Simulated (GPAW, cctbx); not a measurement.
# By hand: from a DFT structure factor to an extinction distance in Cu2Ni

Cu2Ni, R32 (no. 155), a = 4.3897 Å, b = 4.3897 Å, c = 12.5664 Å, α = 90.00°, β = 90.00°, γ = 120.00°.

| atom | mult. | x | y | z |
| --- | --- | --- | --- | --- |
| Cu1 | 9 | 0.3317 | 0.3317 | 0 |
| Cu2 | 3 | 1/3 | 2/3 | 1/6 |
| Ni1 | 6 | 2/3 | 1/3 | 0.1664 |

The cell comes from substitution in a known structure type and wasn't matched to any measured phase.

A DFT run (GPAW, PBE, 450 eV, 6×6×6 k-points, Fermi–Dirac width 0.1 eV, spin-polarised) gives the static X-ray structure factor of 006 as 385.466 e for the conventional cell; superposed free atoms give 387.380 e. **Problem.** Find the Fourier component V of the crystal potential and the two-beam extinction distance at 300 kV in both cases.

**1. Geometry**

The cell volume is Ω = 209.70 Å³ and d(006) = 2.0944 Å, so g = 1/d = 0.4775 Å⁻¹.

**2. The nuclei**

Electrons feel nuclei as well as electrons, so the nuclear charges are summed with the same phases.

Phase sums Σ exp(2πi h·x), turned so that the total is real and positive: Cu +12.000, Ni +6.000. Then F_Z = 29 × (+12.000) + 28 × (+6.000) = 515.99 e. The electron term has the same sign for this reflection.

**3. Mott–Bethe**

Poisson's equation, term by term, gives V = (e/4πε₀)(F_Z − F)/(πΩg²), with e/4πε₀ = 14.3996 V Å.

The prefactor is 14.3996 × 2.0944²/(π × 209.70) = 0.09588 V per electron. Free atoms: (515.99 − 387.380) × 0.09588 = 12.331 V. Crystal: (515.99 − 385.466) × 0.09588 = 12.515 V. F changes by -0.49 % and V by +1.5 %: the same 1.91 e is measured against F_Z − F = 128.6 e in place of F = 387.4 e.

**4. Extinction distance**

In the two-beam case ξ = 1/(λU) with U = 2γm₀eV/h², that is ξ = 150.41 V Å²/(γλV).

At 300 kV, λ = 0.01969 Å and γ = 1.5871. Free atoms: ξ = 390 Å. Crystal: ξ = 385 Å. The thickness fringes go as sin²(πt/ξ), so the two patterns slip by a quarter of a period when t|1/ξ₁ − 1/ξ₀| = 1/4, at t ≈ 656 nm. Thermal motion, absorption and many-beam coupling, left out here, change a real pattern.

**5. Answer**

V(006) is 12.51 V against 12.33 V, and ξ is 385 against 390 Å. Limits: static atoms, two beams.

Wall times of the underlying runs (Cu2Ni), on shared hosts:

| program | run | level | atoms | k-mesh | cutoff | hardware | wall time |
| --- | --- | --- | --- | --- | --- | --- | --- |
| GPAW | relaxation | PBE, spin-polarised | 6 | 6×6×6 | 570 eV | 4 MPI ranks of Arm Neoverse V2 | 9.1 min |
| GPAW | SCF and density | PBE, spin-polarised | 6 | 6×6×6 | 450 eV | 4 MPI ranks of Arm Neoverse V2 | 56 s |
| cctbx | structure factors | – | – | – | – | 1 thread of Arm Neoverse V2 | 0.26 s |

Each time is that of one step. Some steps read the files of earlier runs, which need not all be listed here.
